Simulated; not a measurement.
# Simulated STM of Cr monolayer on Nb(110), started antiferromagnetic, part 2 of 5

Wanted: filled- and empty-state images of Cr monolayer on Nb(110), started antiferromagnetic.

Plane-wave DFT, PBE, built-in PAW (the session's first sound run).

So far, work function, upper face (eV): step 2 (relaxation) 3.94.

## (3) Band densities for the images

This step: plane-wave DFT, PBE, built-in PAW; Tersoff-Hamann images.

In the Tersoff-Hamann model the current follows the density of the states between the Fermi level and the bias, at the tip's place. That density is a faint tail, so the mesh is dense, empty bands are added and converged tightly, and narrow windows give the spectrum.

Contents of input.yaml:

```yaml
crystal:
  lattice:
    - [4.6669047558, 0.0, 0.0]
    - [0.0, 3.3, 0.0]
    - [0.0, 0.0, 26.1203839893]
  atoms:
    - { symbol: Nb, position: [0.0, 0.0, 0.3254163493] }
    - { symbol: Nb, position: [0.5, 0.5, 0.3254163493] }
    - { symbol: Nb, position: [0.0, 0.5, 0.4147508851] }
    - { symbol: Nb, position: [0.5, 0.0, 0.4147508851] }
    - { symbol: Nb, position: [0.0, 0.0, 0.5046405409] }
    - { symbol: Nb, position: [0.5, 0.5, 0.5046405575] }
    - { symbol: Nb, position: [0.0, 0.5, 0.5946384038] }
    - { symbol: Nb, position: [0.5, 0.0, 0.594638421] }
    - { symbol: Cr, position: [0.0, 0.0, 0.6750540191], spin: 3.0 }
    - { symbol: Cr, position: [0.5, 0.5, 0.6750540347], spin: -3.0 }
magnetization:
  spin_polarized: true
kpoints:
  mp_grid: { grid: [14, 18, 1] }
hamiltonian:
  xc: pbe
scf:
  occupations: { method: fermi_dirac, width: 0.05 }
  convergence: { dr2_threshold: 1.0e-09 }
  n_extra_bands: 22
efield:
  axis: 3
  dipole_correction: true
  ramp_position: 0.97
  ramp_width: 0.06
output:
  band_densities:
    - { e_range: [-0.3, 0] }
    - { e_range: [-1.0, 0] }
    - { e_range: [-2.0, 0] }
    - { e_range: [0, 0.3] }
    - { e_range: [0, 1.0] }
    - { e_range: [0, 2.0] }
    - { e_range: [-2.0, -1.8] }
    - { e_range: [-1.8, -1.6] }
    - { e_range: [-1.6, -1.4] }
    - { e_range: [-1.4, -1.2] }
    - { e_range: [-1.2, -1.0] }
    - { e_range: [-1.0, -0.8] }
    - { e_range: [-0.8, -0.6] }
    - { e_range: [-0.6, -0.4] }
    - { e_range: [-0.4, -0.2] }
    - { e_range: [-0.2, 0.0] }
    - { e_range: [0.0, 0.2] }
    - { e_range: [0.2, 0.4] }
    - { e_range: [0.4, 0.6] }
    - { e_range: [0.6, 0.8] }
    - { e_range: [0.8, 1.0] }
    - { e_range: [1.0, 1.2] }
    - { e_range: [1.2, 1.4] }
    - { e_range: [1.4, 1.6] }
    - { e_range: [1.6, 1.8] }
    - { e_range: [1.8, 2.0] }
  band_residual_tolerance: 0.0001
  dos: { projected: true, e_range: [-5, 4] }
  write_potential: true
  write_density: true
  volumetric_format: npy
```

Launch:

```
$ dft run input.yaml --threads 8 --pin off --max-ram 12288MiB --backend cpu --events-out ev --progress --plain --runs-dir out
```

Numbers of over 12 decimals in the logs are rounded to 6 here.

The log of the run:

```text
[...]
Crystal: 10 atoms, lattice volume = 402.274 Å³
Basis set: ecut = 420 eV, 7915 PW (Γ)
Bands: 88, of which v1, the nominal top of the filled ones, is band 66 counted from 1 (65 counted from 0)
Symmetry: 4 space group operations
k-points: 80 of 252
[...]
Starting moments: Σ|m| = 6 μB on 2 of 10 sites
[...]
SCF iter   1: F=—  HF=-43176.505300 eV  |F-HF|=—  |Δ(HF+E_count)|=         —  Δρ=3.94e-2 (↑3.94e-2 ↓3.94e-2)  dr2=1.47e2  dr2_m=1.82e-1  M=-0.000 μB ∫|m|=5.639 μB  β_m=0.30  ethr=3.10e-3  p=-0.000 e·Å  D=-2.39e-7 V/Å  ΔV_dip=0.00 eV  dr2_dipole=2.24e0  V_vac-E_F(+/−)=6.79/6.79 eV  ⟨swp⟩=8.8  Hψ=67184  notcnv=0  defer=302
[...]
SCF iter  15: F=-43168.761925 eV  HF=-43168.761925 eV  |F-HF|=9.68e-10  |Δ(HF+E_count)|=  4.51e-10  Δρ=2.21e-7 (↑2.17e-7 ↓2.21e-7)  dr2=8.58e-10  dr2_m=1.45e-10  M=0.000 μB ∫|m|=7.343 μB  ethr=1.00e-12  p=0.053 e·Å  D=2.38e-2 V/Å  ΔV_dip=-0.62 eV  dr2_dipole=2.29e-10  V_vac-E_F(+/−)=3.93/4.55 eV  ⟨swp⟩=15.9  Hψ=74783  notcnv=0
SCF 1 converged in 15 iterations: F = -43168.761925 eV  dr2 = 8.58e-10
[...]
solved again in the potential of the output density, not every published eigenvalue holds within its bar: in spin ↑, 1298 eigenvalues moved, the lowest at band 0; the one that moved furthest (k=79, band 1), published at -64.258 eV, moved by -0.00023 eV, against a bar of 0.00014 eV; in spin ↓, 1305 eigenvalues moved, the lowest at band 0; the one that moved furthest (k=79, band 0), published at -67.297 eV, moved by -0 [...]
[...]
NSCF: frozen V_eff on 6 k-points
efield: sawtooth ramp at fractional position 0.9700 (kept from the solve that this one continues, or follows in the run), width 0.0600; the density the first Hamiltonian is built on has a dipole p = 0.053 e·Å; the dipole correction subtracts the counter field D = 2.38e-2 V/Å, which shifts the + side's vacuum level by -0.62 eV against the − side's; the planar-averaged density in the ramp window peaks in size at 4.0e-6 e/Å³
SCF converged after 15 iterations
Magnetization: 0.0000 μB (66.0000 up, 66.0000 down)
Absolute magnetization: 7.3474 μB (∫|ρ↑−ρ↓|, with the PAW one-centre terms)
[...]
Per-site moments (μB) at R_I (Å): [(0.011352, 1.178877), (-0.011352, 1.178877), (0.011171, 1.178877), (-0.011172, 1.178877), (-0.064013, 1.178877), (0.064013, 1.178877), (-0.216748, 1.101811), (0.216748, 1.101811), (2.928606, 1.101811), (-2.928605, 1.101811)]
Free energy (F): -43168.761925 eV
[...]
Internal energy: -43168.648566 eV  (E = F + TS)
E sigma→0 (E₀):  -43168.705245 eV
Entropy (-TS):   -0.113359 eV (-11.336 meV/atom)
Fermi energy:    5.188500 eV
Dipole field:    D = 0.023800 V/Å  (p = 0.052910 e·Å, saw-weighted, corrected)
Work function:   Φ+ = 3.9272 eV   Φ− = 4.5489 eV
[...]
--- Band table (eV; the first three rows and the last of 160) ---
  k-point 0 ↑: bands = [... 62 lower, 5.1552, 5.2449, 5.2728, 5.3666, 5.9540, 5.9662, 6.1436, 6.3985, ... 18 higher]
  k-point 1 ↑: bands = [... 62 lower, 5.0365, 5.1872, 5.2591, 5.3589, 5.8720, 5.9381, 6.1099, 6.3583, ... 18 higher]
  k-point 2 ↑: bands = [... 62 lower, 4.7881, 4.9978, 5.2220, 5.3381, 5.7006, 5.8036, 6.0110, 6.3011, ... 18 higher]
  k-point 79 ↓: bands = [... 62 lower, 5.0246, 5.2167, 5.3925, 6.0539, 6.0958, 6.1207, 6.1844, 6.6665, ... 18 higher]
--- Band densities, each state counted as filled ---
  window                                       electrons  max residual (eV)  cut levels
  e_range: [-0.3, 0]                 2.400794 + 2.400794             5.4e-6           0
  e_range: [-1, 0]                   8.007937 + 8.007937             5.4e-6           0
  e_range: [-2, 0]                 16.007937 + 16.007937             5.4e-6           0
  e_range: [0, 0.3]                  1.742063 + 1.742063             1.5e-5           0
  e_range: [0, 1]                    4.646825 + 4.646825             4.7e-5           0
  e_range: [0, 2]                  10.019841 + 10.019841             4.7e-5           0
  e_range: [-2, -1.8]                0.833333 + 0.833333             3.2e-6           0
  e_range: [-1.8, -1.6]              1.730159 + 1.730159             3.2e-6           0
  e_range: [-1.6, -1.4]              2.198413 + 2.198413             3.2e-6           0
  e_range: [-1.4, -1.2]              1.829365 + 1.829365             3.2e-6           0
  e_range: [-1.2, -1]                1.408730 + 1.408730             2.8e-6           0
  e_range: [-1, -0.8]                1.603175 + 1.603175             3.2e-6           0
  e_range: [-0.8, -0.6]              1.650794 + 1.650794             3.1e-6           0
  e_range: [-0.6, -0.4]              1.587302 + 1.587302             3.0e-6           0
  e_range: [-0.4, -0.2]              1.531746 + 1.531746             2.9e-6           0
  e_range: [-0.2, 0]                 1.634921 + 1.634921             5.4e-6           0
  e_range: [0, 0.2]                  1.134921 + 1.134921             1.3e-5           0
  e_range: [0.2, 0.4]                1.063492 + 1.063492             1.5e-5           0
  e_range: [0.4, 0.6]                0.904762 + 0.904762             4.7e-5           0
  e_range: [0.6, 0.8]                0.805556 + 0.805556             4.5e-5           0
  e_range: [0.8, 1]                  0.738095 + 0.738095             3.7e-5           0
  e_range: [1, 1.2]                  0.750000 + 0.750000             3.4e-5           0
  e_range: [1.2, 1.4]                1.150794 + 1.150794             2.9e-5           0
  e_range: [1.4, 1.6]                1.150794 + 1.150794             3.1e-5           0
  e_range: [1.6, 1.8]                1.337302 + 1.337302             3.2e-5           0
  e_range: [1.8, 2]                  0.984127 + 0.984127             3.3e-5           0
```

Wall time 3.4 min (8 threads of Arm Neoverse V2, shared host); peak memory 5.8 GiB; 26 min of CPU time.

Numbers from this step:

| Quantity | Value |
| --- | --- |
| energy at zero smearing | -43168.7052 eV |
| work function, upper face | 3.927 eV |
| work function, lower face | 4.549 eV |
| dipole along the normal | 0.05291 e·Å |
| decay constant at -0.3 V | 1.102 Å⁻¹ |
| decay constant at -1 V | 1.101 Å⁻¹ |
| decay constant at -2 V | 1.129 Å⁻¹ |
| decay constant at +0.3 V | 0.9986 Å⁻¹ |
| decay constant at +1 V | 0.9610 Å⁻¹ |
| decay constant at +2 V | 0.8592 Å⁻¹ |
| step between the vacuum levels | -0.6217 eV |

Tip height over the top atom over a1 and a2. Constant current at the density 7.527e-06 e/Å^3, sample bias +0.3 V, tip polarisation 0.4 along the up spin.

Values in Å, 22 rows by 16 columns, each cell a mean:
```
5.033 5.031 5.025 5.016 5.004 4.991 4.980 4.972 4.970 4.972 4.980 4.991 5.004 5.016 5.025 5.031
5.033 5.031 5.025 5.016 5.004 4.991 4.980 4.972 4.969 4.972 4.980 4.991 5.004 5.016 5.025 5.031
5.032 5.030 5.025 5.015 5.003 4.990 4.979 4.972 4.969 4.972 4.979 4.990 5.003 5.015 5.025 5.030
5.032 5.030 5.024 5.014 5.002 4.990 4.979 4.971 4.968 4.971 4.979 4.990 5.002 5.014 5.024 5.030
5.031 5.029 5.023 5.013 5.001 4.989 4.978 4.970 4.967 4.970 4.978 4.989 5.001 5.013 5.023 5.029
5.029 5.027 5.021 5.011 4.999 4.987 4.976 4.968 4.965 4.968 4.976 4.987 4.999 5.011 5.021 5.027
5.028 5.026 5.020 5.010 4.999 4.986 4.975 4.967 4.964 4.967 4.975 4.986 4.999 5.010 5.020 5.026
5.028 5.025 5.019 5.010 4.998 4.985 4.974 4.966 4.964 4.966 4.974 4.985 4.998 5.010 5.019 5.025
5.027 5.025 5.018 5.009 4.997 4.985 4.974 4.966 4.963 4.966 4.974 4.985 4.997 5.009 5.018 5.025
5.027 5.025 5.018 5.008 4.997 4.984 4.973 4.965 4.962 4.965 4.973 4.984 4.997 5.008 5.018 5.025
5.027 5.024 5.018 5.008 4.997 4.984 4.973 4.965 4.962 4.965 4.973 4.984 4.997 5.008 5.018 5.024
5.027 5.025 5.018 5.008 4.997 4.984 4.973 4.965 4.962 4.965 4.973 4.984 4.997 5.008 5.018 5.025
5.027 5.025 5.018 5.009 4.997 4.985 4.974 4.966 4.963 4.966 4.974 4.985 4.997 5.009 5.018 5.025
5.028 5.025 5.019 5.010 4.998 4.985 4.974 4.966 4.964 4.966 4.974 4.985 4.998 5.010 5.019 5.025
5.028 5.026 5.020 5.010 4.999 4.986 4.975 4.967 4.964 4.967 4.975 4.986 4.999 5.010 5.020 5.026
5.029 5.027 5.021 5.011 4.999 4.987 4.976 4.968 4.965 4.968 4.976 4.987 4.999 5.011 5.021 5.027
5.030 5.028 5.022 5.013 5.001 4.989 4.977 4.969 4.966 4.969 4.977 4.989 5.001 5.013 5.022 5.028
5.032 5.030 5.024 5.014 5.002 4.990 4.979 4.971 4.968 4.971 4.979 4.990 5.002 5.014 5.024 5.030
5.032 5.030 5.025 5.015 5.003 4.990 4.979 4.972 4.969 4.972 4.979 4.990 5.003 5.015 5.025 5.030
5.033 5.031 5.025 5.016 5.004 4.991 4.980 4.972 4.969 4.972 4.980 4.991 5.004 5.016 5.025 5.031
5.033 5.031 5.025 5.016 5.004 4.991 4.980 4.972 4.970 4.972 4.980 4.991 5.004 5.016 5.025 5.031
5.033 5.031 5.025 5.016 5.004 4.991 4.980 4.973 4.970 4.973 4.980 4.991 5.004 5.016 5.025 5.031
```
Columns: a1 from 0 to 0.938; rows upwards: a2 from 0 to 0.958.

Tip height over the top atom over a1 and a2. Constant current at the density 1.720e-03 e/Å^3, sample bias +1 V.

Ten even steps from '0' (2.974 Å) to '9' (3.019 Å):
```
9997642000246799
9987642101246789
8887643111346788
7777653222356777
6666654434456666
5556665555566655
3445666666666544
2235677777776532
1134678888876431
0124678999876421
0024679999976420
0024679999976420
0024679999976420
0124678999876421
1134678888876431
2235677777776532
3445666666666544
5556665555566655
6666654434456666
7777653222356777
8887643111346788
9987642101246789
9997642000246799
9997642000246799
```
Columns: a1 from 0 to 0.938; rows upwards: a2 from 0 to 0.958.

Tip height over the top atom over a1 and a2. Constant current at the density 3.289e-03 e/Å^3, sample bias +2 V, tip polarisation 0.4 along the up spin.

Ten even steps from '0' (2.973 Å) to '9' (3.061 Å):
```
9986531000135689
9986431000134689
8876431000134678
7765421000124567
6654321000123456
5543221101122345
4332211101112233
2222111111111222
1111111111111111
0000011111110000
0000001111100000
0000001111100000
0000001111100000
0000011111110000
1111111111111111
2222111111111222
4332211101112233
5543221101122345
6654321000123456
7765421000124567
8876431000134678
9986431000134689
9986531000135689
9987531000135789
```
Columns: a1 from 0 to 0.938; rows upwards: a2 from 0 to 0.958.

Tip height over the top atom over a1 and a2. Constant current at the density 1.033e-05 e/Å^3, sample bias -2 V, tip polarisation 0.4 along the up spin.

Ten even steps from '_' (4.970 Å) to '@' (5.024 Å):
```
%%%%####++==--::::::--==++####%%
%%%%####++==--::::::--==++####%%
%%%%%%##++==--::::::--==++##%%%%
@@%%%%##++==--::..::--==++##%%%%
@@%%%%##++==::......::==++##%%%%
@@@@%%##++==::......::==++##%%@@
@@@@%%##++==::..__..::==++##%%@@
@@@@%%##++--::..__..::--++##%%@@
@@@@%%##++--::______::--++##%%@@
@@@@%%##++--..______..--++##%%@@
@@@@%%##++--..______..--++##%%@@
@@@@%%##++--..______..--++##%%@@
@@@@%%##++--..______..--++##%%@@
@@@@%%##++--..______..--++##%%@@
@@@@%%##++--::______::--++##%%@@
@@@@%%##++--::..__..::--++##%%@@
@@@@%%##++==::..__..::==++##%%@@
@@@@%%##++==::......::==++##%%@@
@@%%%%##++==::......::==++##%%%%
@@%%%%##++==--::..::--==++##%%%%
%%%%%%##++==--::::::--==++##%%%%
%%%%####++==--::::::--==++####%%
%%%%####++==--::::::--==++####%%
%%%%####++==--::::::--==++####%%
```
Columns: a1 from 0 to 0.938; rows upwards: a2 from 0 to 0.958.

Density over a1 and a2. Constant height 5 Å over the top atom, sample bias +2 V, tip polarisation 0.4 along the up spin.

Ten even steps from '_' (1.05 × 1e-4 e/Å³) to '@' (1.07 × 1e-4 e/Å³):
```
@@@@@@@@@@@@%%%%%%%%%%@@@@@@@@@@
%%@@@@@@@@%%%%%%%%%%%%%%@@@@@@@@
##%%%%%%%%##############%%%%%%%%
################################
********************************
======++++**************++++====
----==========================--
::::::----==============----::::
........------------------......
____......------::------......__
______....::::::..::::::....____
________..::::......::::..______
______....::::::..::::::....____
____......------::------......__
........------------------......
::::::----==============----::::
----==========================--
======++++**************++++====
********************************
################################
##%%%%%%%%##############%%%%%%%%
%%@@@@@@@@%%%%%%%%%%%%%%@@@@@@@@
@@@@@@@@@@@@%%%%%%%%%%@@@@@@@@@@
@@@@@@@@@@@@@@@@@@@@@@@@@@@@@@@@
```
Columns: a1 from 0 to 0.938; rows upwards: a2 from 0 to 0.958.

Table of local density of states 4 A over the top atom by energy, zero at the Fermi level; values in e/(Å³ eV):

| energy (eV) | mean over the cell | over the first top atom | over the second top atom | over Cr (atom 9) | over Nb (atom 7) |
| --- | --- | --- | --- | --- | --- |
| -1.90 | 5.6e-6 | 5.7e-6 | 5.7e-6 | 5.7e-6 | 5.7e-6 |
| -1.70 | 1.8e-5 | 1.6e-5 | 1.6e-5 | 1.6e-5 | 1.9e-5 |
| -1.50 | 1.7e-5 | 1.5e-5 | 1.5e-5 | 1.5e-5 | 1.8e-5 |
| -1.30 | 1.4e-5 | 1.2e-5 | 1.2e-5 | 1.2e-5 | 1.5e-5 |
| -1.10 | 2.7e-5 | 2.5e-5 | 2.5e-5 | 2.5e-5 | 2.8e-5 |
| -0.90 | 1.3e-4 | 1.3e-4 | 1.3e-4 | 1.3e-4 | 1.3e-4 |
| -0.70 | 1.1e-4 | 1.1e-4 | 1.1e-4 | 1.1e-4 | 1.1e-4 |
| -0.50 | 4.0e-5 | 3.8e-5 | 3.8e-5 | 3.8e-5 | 4.0e-5 |
| -0.30 | 3.7e-5 | 3.4e-5 | 3.4e-5 | 3.4e-5 | 3.8e-5 |
| -0.10 | 1.1e-4 | 1.1e-4 | 1.1e-4 | 1.1e-4 | 1.1e-4 |
| 0.10 | 1.2e-4 | 1.2e-4 | 1.2e-4 | 1.2e-4 | 1.1e-4 |
| 0.30 | 3.6e-4 | 3.7e-4 | 3.7e-4 | 3.7e-4 | 3.6e-4 |
| 0.50 | 4.2e-4 | 4.2e-4 | 4.2e-4 | 4.2e-4 | 4.1e-4 |
| 0.70 | 2.9e-4 | 2.9e-4 | 2.9e-4 | 2.9e-4 | 2.8e-4 |
| 0.90 | 1.4e-4 | 1.4e-4 | 1.4e-4 | 1.4e-4 | 1.3e-4 |
| 1.10 | 1.6e-4 | 1.6e-4 | 1.6e-4 | 1.6e-4 | 1.6e-4 |
| 1.30 | 2.3e-4 | 2.2e-4 | 2.2e-4 | 2.2e-4 | 2.3e-4 |
| 1.50 | 2.4e-4 | 2.4e-4 | 2.4e-4 | 2.4e-4 | 2.5e-4 |
| 1.70 | 3.7e-4 | 3.8e-4 | 3.8e-4 | 3.8e-4 | 3.6e-4 |
| 1.90 | 7.0e-4 | 7.2e-4 | 7.2e-4 | 7.2e-4 | 6.8e-4 |

Table of spin polarisation of the vacuum states at 4 A by energy, zero at the Fermi level:

| energy (eV) | mean over the cell | over the first top atom | over the second top atom | over Cr (atom 9) | over Nb (atom 7) |
| --- | --- | --- | --- | --- | --- |
| -1.90 | -1.7e-7 | 0.352 | -0.352 | 0.352 | 0.319 |
| -1.70 | 2.7e-7 | -0.363 | 0.363 | -0.363 | -0.143 |
| -1.50 | -4.4e-7 | -0.267 | 0.267 | -0.267 | 0.0981 |
| -1.30 | -1.0e-6 | -0.0552 | 0.0552 | -0.0552 | 0.387 |
| -1.10 | 2.9e-7 | 0.0103 | -0.0102 | 0.0103 | 0.145 |
| -0.90 | -1.8e-7 | 0.102 | -0.102 | 0.102 | 0.0596 |
| -0.70 | -1.9e-7 | 0.191 | -0.191 | 0.191 | 0.0916 |
| -0.50 | -4.1e-7 | 0.193 | -0.193 | 0.193 | 0.148 |
| -0.30 | -3.0e-7 | 0.0492 | -0.0492 | 0.0492 | -0.0540 |
| -0.10 | -6.4e-9 | 0.465 | -0.465 | 0.465 | 0.342 |
| 0.10 | -1.5e-7 | 0.193 | -0.193 | 0.193 | 0.0892 |
| 0.30 | -4.6e-7 | 0.368 | -0.368 | 0.368 | 0.296 |
| 0.50 | -1.6e-6 | 0.319 | -0.319 | 0.319 | 0.253 |
| 0.70 | 2.4e-7 | 0.172 | -0.172 | 0.172 | 0.116 |
| 0.90 | -1.3e-6 | 0.365 | -0.365 | 0.365 | 0.126 |
| 1.10 | 1.4e-7 | 0.264 | -0.264 | 0.264 | 0.0106 |
| 1.30 | -4.4e-7 | 0.0996 | -0.0996 | 0.0996 | -0.175 |
| 1.50 | -4.6e-7 | 0.00618 | -0.00619 | 0.00618 | -0.197 |
| 1.70 | -1.2e-6 | -0.122 | 0.122 | -0.122 | -0.145 |
| 1.90 | 6.6e-7 | -0.268 | 0.268 | -0.268 | -0.246 |

States from -1 to 0 eV. Table of planar mean of the window's density by height over the top atom:

| height over the top atom (Å) | planar mean of the window's density (e/Å³) |
| --- | --- |
| 1.50 | 0.0155 |
| 1.75 | 0.00972 |
| 2.00 | 0.00593 |
| 2.25 | 0.00357 |
| 2.50 | 0.00213 |
| 2.75 | 0.00126 |
| 3.00 | 7.4e-4 |
| 3.25 | 4.3e-4 |
| 3.50 | 2.5e-4 |
| 3.75 | 1.5e-4 |
| 4.00 | 8.5e-5 |
| 4.25 | 4.9e-5 |
| 4.50 | 2.8e-5 |
| 4.75 | 1.6e-5 |
| 5.00 | 9.1e-6 |
| 5.25 | 5.1e-6 |
| 5.50 | 2.9e-6 |
| 5.75 | 1.6e-6 |
| 6.00 | 9.3e-7 |
| 6.25 | 5.2e-7 |
| 6.50 | 3.0e-7 |
| 6.75 | 1.7e-7 |

Projected DOS per atom over height of the atomic layer and energy from the Fermi level. Layers: Nb2 Nb2 Nb2 Nb2 Cr2 from below.

Ten even steps from '_' (0.07 states/eV) to '@' (3.20 states/eV), each cell a mean:
```
++======::
====--==++
----::--++
--::..::++
--....::%%
--......--
::......::
--....::--
==------==
**======--
++--====**
==--==::++
******--@@
::..::--**
::--::::--
==++--++--
::==--==::
..::----..
______..__
__________
__________
__________
```
Columns: height of the atomic layer (Å) from 8.5 to 17.6 (not evenly spaced); rows upwards: energy from the Fermi level (eV) from -4.97 to 3.15.

Spin density in the ca plane at fractional y = 0.000, with atoms of Nb and Cr within 0.2 Å of it.

Values in e/Å³, 7 rows by 16 columns, each cell a mean:
```
0.0 0.0 0.0 0.0 0.0 0.0 0.0 0.0 0.5 1.2 0.1 0.0 0.0 0.0 0.0 0.0
0.0 0.0 0.0 0.0 0.0 0.0 0.0 0.0 0.1 0.1 0.0 0.0 0.0 0.0 0.0 0.0
0.0 0.0 0.0 0.0 0.0 0.0 0.0 0.0 0.0 0.0 0.0 0.0 0.0 0.0 0.0 0.0
0.0 0.0 0.0 0.0 0.0 0.0 0.0 0.0 0.0 0.0 0.0 0.0 0.0 0.0 0.0 0.0
0.0 0.0 0.0 0.0 0.0 0.0 0.0 0.0 0.0 0.0 0.0 0.0 0.0 0.0 0.0 0.0
0.0 0.0 0.0 0.0 0.0 0.0 0.0 0.0 0.1 0.2 0.0 0.0 0.0 0.0 0.0 0.0
0.0 0.0 0.0 0.0 0.0 0.0 0.0 0.0 0.8 1.8 0.1 0.0 0.0 0.0 0.0 0.0
```
Columns run along c (16.0 Å, from fractional 0.33 to 0.94 of the cell), rows up along a (4.7 Å). Atoms in or near the plane, at fractional coordinates: Nb at (0.41, 0.50), Nb at (0.50, 0.00), Nb at (0.59, 0.50), Cr at (0.68, 0.00).

(Continued in part 3 of 5.)

[Logs are printed without paths, hosts, clocks, repeated set-up lines and the standing remarks that a program may print on its own settings, such as how far it seeks lower states.]

[Hosts, paths, dates, database ids (printed as entryN), source tags and the programs' standing remarks are cut or masked in the printed files.]
